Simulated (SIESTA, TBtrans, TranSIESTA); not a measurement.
## 2 Pb atoms in a Pt chain: electron transport

Aim: how much does the transmission of 2 Pb atoms in a Pt chain hang on the level of theory, and what does each level cost? The current runs along the third cell vector; the first and last atoms are layers of the leads.

Calculated with SIESTA 5.4.2, TranSIESTA 5.4.2 and TBtrans 5.4.2; PBE, numerical atomic orbitals (DZP), PseudoDojo norm-conserving files converted to PSML; other levels are named step by step, in the first sound run; inputs show where later runs differ.

### Step 1. The structure

The cell holds 14 atoms: 12 Pt and 2 Pb. Its edges and angles: a = 9.000 Å, b = 9.000 Å, c = 34.591 Å, α = 90.0°, β = 90.0°, γ = 90.0°. Regions: left electrode layer, 4 atoms (4 Pt); scattering region, 6 atoms (4 Pt and 2 Pb); right electrode layer, 4 atoms (4 Pt). Vacuum lies along a and b. The structure's axis is c.

Structure file:

```xyz
14
Lattice="9.0000 0.0000 0.0000 0.0000 9.0000 0.0000 0.0000 0.0000 34.5910" Properties=species:S:1:pos:R:3
Pt    4.5000    4.5000    1.2000
Pt    4.5000    4.5000    3.6000
Pt    4.5000    4.5000    6.0000
Pt    4.5000    4.5000    8.4000
Pt    4.5000    4.5000   10.8000
Pt    4.5000    4.5000   13.2000
Pb    4.5000    4.5000   15.8455
Pb    4.5000    4.5000   18.7455
Pt    4.5000    4.5000   21.3910
Pt    4.5000    4.5000   23.7910
Pt    4.5000    4.5000   26.1910
Pt    4.5000    4.5000   28.5910
Pt    4.5000    4.5000   30.9910
Pt    4.5000    4.5000   33.3910
```

### Step 2. One principal layer of the lead

The half-infinite leads enter through self-energies, which come from the Hamiltonian of one bulk principal layer. This run also gives the lead's Fermi level, to which the junction is matched.

Contents of ELEC.fdf:

```
SystemLabel ELEC
NumberOfAtoms 4
NumberOfSpecies 2
%block ChemicalSpeciesLabel
  1 78 Pt
  2 82 Pb
%endblock ChemicalSpeciesLabel
LatticeConstant 1.0 Ang
%block LatticeVectors
  9.000000 0.000000 0.000000
  0.000000 9.000000 0.000000
  0.000000 0.000000 9.600000
%endblock LatticeVectors
AtomicCoordinatesFormat Ang
%block AtomicCoordinatesAndAtomicSpecies
  4.500000 4.500000 1.200000 1
  4.500000 4.500000 3.600000 1
  4.500000 4.500000 6.000000 1
  4.500000 4.500000 8.400000 1
%endblock AtomicCoordinatesAndAtomicSpecies
XC.Functional GGA
XC.Authors PBE
PAO.BasisSize DZP
PAO.EnergyShift 0.01 Ry
PAO.SplitNorm 0.15
Mesh.Cutoff 300 Ry
ElectronicTemperature 300 K
Spin non-polarized
MaxSCFIterations 200
SCF.MustConverge true
SCF.DM.Tolerance 0.0001
SCF.H.Tolerance 0.001 eV
SCF.Mixer.Method Pulay
SCF.Mixer.Weight 0.1
SCF.Mixer.History 10
WriteMullikenPop 1
%block kgrid.MonkhorstPack
  1 0 0 0.0
  0 1 0 0.0
  0 0 32 0.0
%endblock kgrid.MonkhorstPack
Diag.ParallelOverK true
TS.HS.Save true
```

On the command line:

```console
$ OMP_NUM_THREADS=1 mpirun -n 2 siesta ELEC.fdf > dzp.lead.out
```

Output:

```text
[set-up: chosen lines alone; mixer, timer, moment and ruler lines and repeats of a warning are left out throughout]
                           *  WELCOME TO SIESTA  *
reinit: Reading from file ELEC.fdf
reinit: System Label: ELEC
Semicore shell(s) with  8 electrons included in the valence for Pt
Semicore shell(s) with 10 electrons included in the valence for Pb
%block PAO.Basis                 # Define Basis set
# WARNING: This information might be incomplete!
Pt                    5                    # Species label, number of l-shells
 n=5   0   1                         # n, l, Nzeta
   2.496
   1.000
 n=6   0   2                         # n, l, Nzeta
   6.393      4.658
   1.000      1.000
 n=5   1   1                         # n, l, Nzeta
   2.949
   1.000
 n=6   1   1                         # n, l, Nzeta
   6.393
   1.000
 n=5   2   2                         # n, l, Nzeta
   4.859      3.270
   1.000      1.000
Pb                    4                    # Species label, number of l-shells
 n=6   0   2                         # n, l, Nzeta
   5.458      3.944
   1.000      1.000
 n=6   1   2                         # n, l, Nzeta
   7.641      5.652
   1.000      1.000
 n=5   2   1                         # n, l, Nzeta
   3.677
   1.000
 n=6   2   1                         # n, l, Nzeta
   7.641
   1.000
%endblock PAO.Basis
siesta: System type = chain
initatomlists: Number of atoms, orbitals, and projectors:      4    76   128
redata: Spin configuration                          = none
redata: Mesh Cutoff                                 =   300.0000 Ry
redata: Max. number of SCF Iter                     =      200
Total number of electrons:    72.000000
siesta: k-grid: Number of k-points = 17
Attempting to read DM from file... Failed...
InitMesh: MESH = 96 x 96 x 108 = 995328
InitMesh: Mesh cutoff (required, used) =   300.000   314.456 Ry
[...]
iscf     Eharris(eV)        E_KS(eV)     FreeEng(eV)     dDmax    Ef(eV) dHmax(eV)
   scf:    1   -14132.247967   -14176.090556   -14176.102929  1.696860 -1.582071 17.333676
   scf:    2   -14193.560451   -14185.300977   -14185.312888  0.422734 -2.484288 12.521782
   scf:    3   -14199.364283   -14195.280868   -14195.293602  0.929639 -5.031446  0.633739
   scf:    4   -14194.998696   -14195.196903   -14195.210641  0.116628 -5.409321  1.305897
   scf:    5   -14195.354836   -14195.307029   -14195.320010  0.074716 -5.147998  0.053929
   scf:    6   -14195.301653   -14195.304766   -14195.317679  0.009261 -5.177463  0.193471
   scf:    7   -14195.307313   -14195.307150   -14195.320187  0.016472 -5.125247  0.034407
   scf:    8   -14195.307246   -14195.307204   -14195.320242  0.001101 -5.128727  0.017205
   scf:    9   -14195.307236   -14195.307225   -14195.320260  0.001209 -5.132864  0.000249
mix: Pulay -- inversion failed, > SVD [rank/size] 4 / 8
   scf:   10   -14195.307225   -14195.307225   -14195.320260  0.000015 -5.132910  0.000027
SCF Convergence by DM+H criterion
max |DM_out - DM_in|         :     0.0000151707
max |H_out - H_in|      (eV) :     0.0000274008
SCF cycle converged after 10 iterations
[...]
siesta: E_KS(eV) =           -14195.3072
[...]
Max    0.000000    constrained
[...]
siesta: Final energy (eV):
siesta:  Band Struct. =   -2453.604425
siesta:       Kinetic =    4072.750026
siesta:       Hartree =   10333.466822
siesta:         Edftu =       0.000000
siesta:       Eso     =       0.000000
siesta:    Ext. field =       0.000000
siesta:         Exch. =   -2427.946401
siesta:         Corr. =    -151.180755
siesta:     Bulk bias =       0.000000
siesta:   Exch.-corr. =   -2579.127156
siesta:  Ion-electron =  -25349.972848
siesta:       Ion-ion =    -672.424069
siesta:       Ekinion =       0.000000
siesta: D3 dispersion =       0.000000
siesta:         Total =  -14195.307225
siesta:         Fermi =      -5.132910
[...]
WARNING: BASIS_ENTHALPY and BASIS_HARRIS_ENTHALPY files are deprecated. They will be removed in future releases.
[...]
Mulliken Atomic Populations:
Atom #   charge [q] valence [e]  Species
     1     0.000000   18.000000  Pt
     2     0.000000   18.000000  Pt
     3    -0.000000   18.000000  Pt
     4    -0.000000   18.000000  Pt
--------------------
 Total    -0.000000
[...]
Job completed
Job completed
```

Run time: 6.3 s. Hardware: 2 MPI ranks of Arm Neoverse V2, shared host; peak memory 0.46 GiB.

Numbers from this step:

- free energy: -14195.3203 eV
- Fermi energy: -5.133 eV
- orbitals: 76
- largest coupling past the next principal layer: 0 eV

SIESTA lists orbital radii in bohr. The longest on the lead's atoms, 6.39 bohr, is 3.38 Å, so two such orbitals overlap up to 6.77 Å; the nearest atoms of layers two apart are 12.00 Å apart. The projectors of the pseudopotentials let the Hamiltonian reach a little farther than the overlap.

A principal layer may touch only the next one. The stored Hamiltonian has no element past the next layer.

### Step 3. Self-consistent junction, 0 V, case PBE, DZP

This step: PBE, numerical atomic orbitals (DZP), PseudoDojo norm-conserving files converted to PSML; open system by non-equilibrium Green functions (TranSIESTA 5.4.2).

The scattering region is made self-consistent with the leads attached; the density comes from a contour in the complex plane, and the charge is free to flow in or out.

Contents of DEV.fdf:

```
SystemLabel DEV
NumberOfAtoms 14
NumberOfSpecies 2
%block ChemicalSpeciesLabel
  1 78 Pt
  2 82 Pb
%endblock ChemicalSpeciesLabel
LatticeConstant 1.0 Ang
%block LatticeVectors
  9.000000 0.000000 0.000000
  0.000000 9.000000 0.000000
  0.000000 0.000000 34.591000
%endblock LatticeVectors
AtomicCoordinatesFormat Ang
%block AtomicCoordinatesAndAtomicSpecies
  4.500000 4.500000 1.200000 1
  4.500000 4.500000 3.600000 1
  4.500000 4.500000 6.000000 1
  4.500000 4.500000 8.400000 1
  4.500000 4.500000 10.800000 1
  4.500000 4.500000 13.200000 1
  4.500000 4.500000 15.845500 2
  4.500000 4.500000 18.745500 2
  4.500000 4.500000 21.391000 1
  4.500000 4.500000 23.791000 1
  4.500000 4.500000 26.191000 1
  4.500000 4.500000 28.591000 1
  4.500000 4.500000 30.991000 1
  4.500000 4.500000 33.391000 1
%endblock AtomicCoordinatesAndAtomicSpecies
XC.Functional GGA
XC.Authors PBE
PAO.BasisSize DZP
PAO.EnergyShift 0.01 Ry
PAO.SplitNorm 0.15
Mesh.Cutoff 300 Ry
ElectronicTemperature 300 K
Spin non-polarized
MaxSCFIterations 200
SCF.MustConverge true
SCF.DM.Tolerance 0.002
SCF.H.Tolerance 0.03 eV
TS.SCF.DM.Tolerance 0.0001
TS.SCF.H.Tolerance 2.205e-04 Ry
SCF.Mixer.Method Pulay
SCF.Mixer.Weight 0.1
SCF.Mixer.History 10
WriteMullikenPop 1
%block kgrid.MonkhorstPack
  1 0 0 0.0
  0 1 0 0.0
  0 0 5 0.0
%endblock kgrid.MonkhorstPack
%block TS.Elecs
  Left
  Right
%endblock TS.Elecs
%block TS.Elec.Left
  HS ELEC.TSHS
  chemical-potential Left
  semi-inf-direction -A3
  electrode-position 1
  bulk true
  Eta 0.0001 eV
  Out-of-core true
  tbt.Out-of-core false
%endblock TS.Elec.Left
%block TS.Elec.Right
  HS ELEC.TSHS
  chemical-potential Right
  semi-inf-direction +A3
  electrode-position end -1
  bulk true
  Eta 0.0001 eV
  Out-of-core true
  tbt.Out-of-core false
%endblock TS.Elec.Right
%block TS.ChemPots
  Left
  Right
%endblock TS.ChemPots
%block TS.ChemPot.Left
  mu V/2
  contour.eq
    begin
      C-Left
      T-Left
    end
%endblock TS.ChemPot.Left
%block TS.Contour.C-Left
  part circle
  from -120.0 eV + V/2 to -10 kT + V/2
  points 40
  method g-legendre
%endblock TS.Contour.C-Left
%block TS.Contour.T-Left
  part tail
  from prev to inf
  points 10
  method g-fermi
%endblock TS.Contour.T-Left
%block TS.ChemPot.Right
  mu -V/2
  contour.eq
    begin
      C-Right
      T-Right
    end
%endblock TS.ChemPot.Right
%block TS.Contour.C-Right
  part circle
  from -120.0 eV - V/2 to -10 kT - V/2
  points 40
  method g-legendre
%endblock TS.Contour.C-Right
%block TS.Contour.T-Right
  part tail
  from prev to inf
  points 10
  method g-fermi
%endblock TS.Contour.T-Right
TS.Elecs.Neglect.Principal true
TS.Contours.Eq.Pole 2.5 eV
%block TS.Contours.nEq
  neq
%endblock TS.Contours.nEq
%block TS.Contour.nEq.neq
  part line
  from -|V|/2 - 5 kT to |V|/2 + 5 kT
  delta 0.02 eV
  method mid-rule
%endblock TS.Contour.nEq.neq
SaveElectrostaticPotential true
DM.UseSaveDM true
SolutionMethod transiesta
TS.Voltage 0 eV
TS.SCF.dQ.Converge false
TS.Contours.nEq.Eta 0.005 eV
```

On the command line:

```console
$ OMP_NUM_THREADS=1 mpirun -n 2 siesta DEV.fdf > dzp.scf0.out
```

Output:

```text
[set-up: chosen lines alone; mixer, timer, moment and ruler lines and repeats of a warning are left out throughout]
                           *  WELCOME TO SIESTA  *
reinit: Reading from file DEV.fdf
reinit: System Label: DEV
Semicore shell(s) with  8 electrons included in the valence for Pt
Semicore shell(s) with 10 electrons included in the valence for Pb
# WARNING: This information might be incomplete!
siesta: System type = chain
initatomlists: Number of atoms, orbitals, and projectors:     14   264   420
redata: Spin configuration                          = none
redata: Mesh Cutoff                                 =   300.0000 Ry
redata: Max. number of SCF Iter                     =      200
Total number of electrons:   244.000000
siesta: k-grid: Number of k-points = 3
ts: Voltage                                         =    0.0000 Volts
ts: Electronic temperature                          =  300.000000 K
ts: Solution method                                 =    BTD
ts:           >> Electrodes <<
ts: >> Left
ts:   Semi-infinite direction for electrode         = negative wrt. E3
ts:   Chemical shift                                =    0.000000 eV
ts:   Electronic temperature                        =  300.000000 K
ts:   Bulk H, S in electrode region                 =    T
ts: >> Right
ts:   Semi-infinite direction for electrode         = positive wrt. E3
ts:   Chemical shift                                =    0.000000 eV
ts:   Electronic temperature                        =  300.000000 K
ts:   Bulk H, S in electrode region                 =    T
ts:            >> Residual contour <<
ts:    Number of poles                              =   16
ts:          >> Equilibrium contour <<
 Left principal cell is perfect!
 Right principal cell is perfect!
Attempting to read DM, EDM from TSDE file... Failed...
Attempting to read DM from file... Failed...
transiesta: Initialization run using siesta
InitMesh: MESH = 96 x 96 x 384 = 3538944
InitMesh: Mesh cutoff (required, used) =   300.000   314.456 Ry
[...]
iscf     Eharris(eV)        E_KS(eV)     FreeEng(eV)     dDmax    Ef(eV) dHmax(eV)
   scf:    1   -45972.214660   -46270.512977   -46270.613687  1.662712 -1.755208 40.814055
   scf:    2   -43420.065076   -45508.967021   -45509.075372  2.635425 -0.450084185.842521
   scf:    3   -46622.468874   -46334.510383   -46334.635664  2.289273 -2.257433 50.879862
   scf:    4   -45804.774777   -46133.915638   -46134.062163  1.767803 -2.539028104.038978
   scf:    5   -46352.032862   -46399.495006   -46399.523302  1.648712 -3.914717  9.336900
   scf:    6   -46165.730261   -46339.791262   -46339.815596  0.739943 -4.499892 43.048495
   scf:    7   -46129.165763   -46356.063989   -46356.168096  0.825811 -5.409055 35.427670
   scf:    8   -46430.784359   -46404.941553   -46404.990870  0.159875 -5.273129 12.403978
   scf:    9   -46387.576142   -46407.368253   -46407.422211  0.302476 -5.088911 10.502186
   scf:   10   -46411.525412   -46409.654887   -46409.708591  0.045847 -5.110096  7.947272
   scf:   11   -46411.771656   -46411.336101   -46411.387159  0.088655 -5.161501  3.135137
   scf:   12   -46397.384204   -46407.701324   -46407.746545  0.156132 -5.264834  9.868372
   scf:   13   -46409.655887   -46411.585865   -46411.638200  0.129217 -5.168621  3.257487
   scf:   14   -46411.662521   -46411.972297   -46412.026142  0.065208 -5.184671  1.192549
   scf:   15   -46411.845317   -46411.994816   -46412.048951  0.031892 -5.170757  1.006079
   scf:   16   -46412.010305   -46412.008115   -46412.061693  0.014145 -5.170208  0.721064
   scf:   17   -46412.036231   -46412.028120   -46412.082158  0.010449 -5.175734  0.197796
   scf:   18   -46412.020439   -46412.027953   -46412.081996  0.007964 -5.183662  0.230874
   scf:   19   -46412.030966   -46412.030026   -46412.084141  0.002390 -5.185204  0.078163
   scf:   20   -46412.030198   -46412.030255   -46412.084368  0.001568 -5.183767  0.016728
SCF Convergence by DM+H criterion
max |DM_out - DM_in|         :     0.0015680642
max |H_out - H_in|      (eV) :     0.0167284386
SCF cycle converged after 20 iterations
[...]
*  WELCOME TO TRANSIESTA  *
[...]
transiesta: Charge distribution, target =    244.00000
Total charge                  [Q]  :    244.00000
Device                        [D]  :     99.20906
Left                          [E1] :    71.26777
Left                 / device [C1] :     0.75485
Right                         [E2] :    71.26701
Right                / device [C2] :     0.75484
Other                         [O]  :      0.74647
Excess charge                [dQ]  :  1.13687E-13
ts-q:         D        E1        C1        E2        C2         dQ
ts-q:    99.291    71.268     0.779    71.267     0.779  0.130E+00
[...]
iscf     Eharris(eV)        E_KS(eV)     FreeEng(eV)     dDmax    Ef(eV) dHmax(eV)
ts-scf:    1   -56285.818504   -56283.479282   -56283.479282  0.053126 -5.183767  0.703257
ts-q:    98.763    71.268     0.775    71.267     0.775 -0.406E+00
ts-scf:    2   -56274.296299   -56279.479486   -56279.479486  0.086700 -5.183767  3.366685
ts-q:    99.239    71.268     0.771    71.267     0.771  0.627E-01
ts-scf:    3   -56285.141453   -56282.428698   -56282.428698  0.073255 -5.183767  0.296343
ts-q:    99.213    71.268     0.768    71.267     0.768  0.308E-01
ts-scf:    4   -56281.584486   -56282.015349   -56282.015349  0.007544 -5.183767  0.369529
ts-q:    99.212    71.268     0.766    71.267     0.766  0.245E-01
ts-scf:    5   -56281.593222   -56281.808157   -56281.808157  0.007383 -5.183767  0.149321
ts-q:    99.205    71.268     0.765    71.267     0.765  0.158E-01
ts-scf:    6   -56281.460562   -56281.636262   -56281.636262  0.003365 -5.183767  0.032938
ts-q:    99.203    71.268     0.764    71.267     0.764  0.128E-01
ts-scf:    7   -56281.527641   -56281.582509   -56281.582509  0.000691 -5.183767  0.014363
ts-q:    99.203    71.268     0.764    71.267     0.764  0.115E-01
ts-scf:    8   -56281.516957   -56281.549984   -56281.549984  0.001739 -5.183767  0.002499
ts-q:    99.203    71.268     0.764    71.267     0.764  0.118E-01
ts-scf:    9   -56281.563933   -56281.556897   -56281.556897  0.000216 -5.183767  0.003637
ts-q:    99.203    71.268     0.764    71.267     0.764  0.114E-01
ts-scf:   10   -56281.552597   -56281.554828   -56281.554828  0.000333 -5.183767  0.000551
ts-q:    99.203    71.268     0.764    71.267     0.764  0.114E-01
ts-scf:   11   -56281.562619   -56281.558708   -56281.558708  0.000051 -5.183767  0.000472
SCF Convergence by DM+H criterion
max |DM_out - DM_in|         :     0.0000510152
max |H_out - H_in|      (eV) :     0.0004719873
     Q(TS) - Q(dev)          :     0.0114486891
SCF cycle converged after 11 iterations
[...]
siesta: E_KS(eV) =           -46412.4507
[...]
Max    1.322704    constrained
[...]
Max    1.322704    constrained
[...]
transiesta: Charge distribution, target =    244.00000
Total charge                  [Q]  :    244.01145
Device                        [D]  :     99.20273
Left                          [E1] :    71.26777
Left                 / device [C1] :     0.76373
Right                         [E2] :    71.26701
Right                / device [C2] :     0.76375
Other                         [O]  :      0.74647
Excess charge                [dQ]  :  1.14487E-02
[...]
siesta: Final energy (eV):
siesta:  Band Struct. =   -7878.299147
siesta:       Kinetic =   14102.140690
siesta:       Hartree =   33716.208059
siesta:         Edftu =       0.000000
siesta:       Eso     =       0.000000
siesta:    Ext. field =       0.000000
siesta:         Exch. =   -8303.138390
siesta:         Corr. =    -521.697647
siesta:     Bulk bias =       0.000000
siesta:   Exch.-corr. =   -8824.836037
siesta:  Ion-electron =  -83265.494898
siesta:       Ion-ion =   -2140.468499
siesta:       Ekinion =       0.000000
siesta: D3 dispersion =       0.000000
siesta:         Total =  -46412.450684
ts:         E-dN  =       0.000000
ts:     Band Stru =   -2971.603741
ts:       Kinetic =    5963.449741
ts:      Ion-elec =  -84995.911972
ts:         Total =  -56281.558708
siesta:         Fermi =      -5.183767
siesta: Atomic forces (eV/Ang):
siesta:      1    0.000000   -0.000000    0.085562
siesta:      2   -0.000000    0.000000    0.146333
siesta:      3    0.000000   -0.000000    0.098520
siesta:      4   -0.000000   -0.000000    0.058397
siesta:      5   -0.000000    0.000000   -0.710673
siesta:      6    0.000000   -0.000000    0.692992
siesta:      7    0.000000    0.000000   -1.322678
siesta:      8   -0.000000   -0.000000    1.322704
siesta:      9   -0.000000    0.000000   -0.693041
siesta:     10    0.000000   -0.000000    0.711105
siesta:     11    0.000000   -0.000000   -0.057856
siesta:     12   -0.000000    0.000000   -0.095981
siesta:     13    0.000000    0.000000   -0.146067
siesta:     14   -0.000000    0.000000   -0.089316
siesta: ----------------------------------------
siesta:    Tot    0.000000   -0.000000   -0.000000
[...]
WARNING: BASIS_ENTHALPY and BASIS_HARRIS_ENTHALPY files are deprecated. They will be removed in future releases.
[...]
Mulliken Atomic Populations:
Atom #   charge [q] valence [e]  Species
     1    -0.005760   18.005760  Pt
     2    -0.002424   18.002424  Pt
     3    -0.000967   18.000967  Pt
     4    -0.013717   18.013717  Pt
     5    -0.018731   18.018731  Pt
     6    -0.128188   18.128188  Pt
     7     0.163748   13.836252  Pb
     8     0.163747   13.836253  Pb
     9    -0.128220   18.128220  Pt
    10    -0.018820   18.018820  Pt
    11    -0.013846   18.013846  Pt
    12    -0.000858   18.000858  Pt
    13    -0.001949   18.001949  Pt
    14    -0.005463   18.005463  Pt
--------------------
 Total    -0.011449
[...]
dhscf: Vacuum level (max, mean) =    0.153155   -0.132708 eV
[...]
Job completed
Job completed
```

Wall time 46 s (2 MPI ranks); peak memory 0.89 GiB.

This step gave:

```yaml
orbitals: 264
excess_charge_of_the_open_region: 0.0114 e
```

The open region is not held to a fixed charge; it ends 0.011 electron over neutrality, which is small. The largest force on an atom between the electrode layers and over 3 Å from them is 1.3 eV/Å, so this geometry lies well off its minimum at this level.

(Part 1 of 4 ends here.)

[Logs are printed without paths, hosts, clocks, repeated set-up lines and the standing remarks that a program may print on its own settings, such as how far it seeks lower states.]

[Hosts, paths, dates, database ids (printed as entryN), source tags and the programs' standing remarks are cut or masked in the printed files.]

[The hand estimate by Mott's formula is printed only where it lies within 25 % of the full integral.]
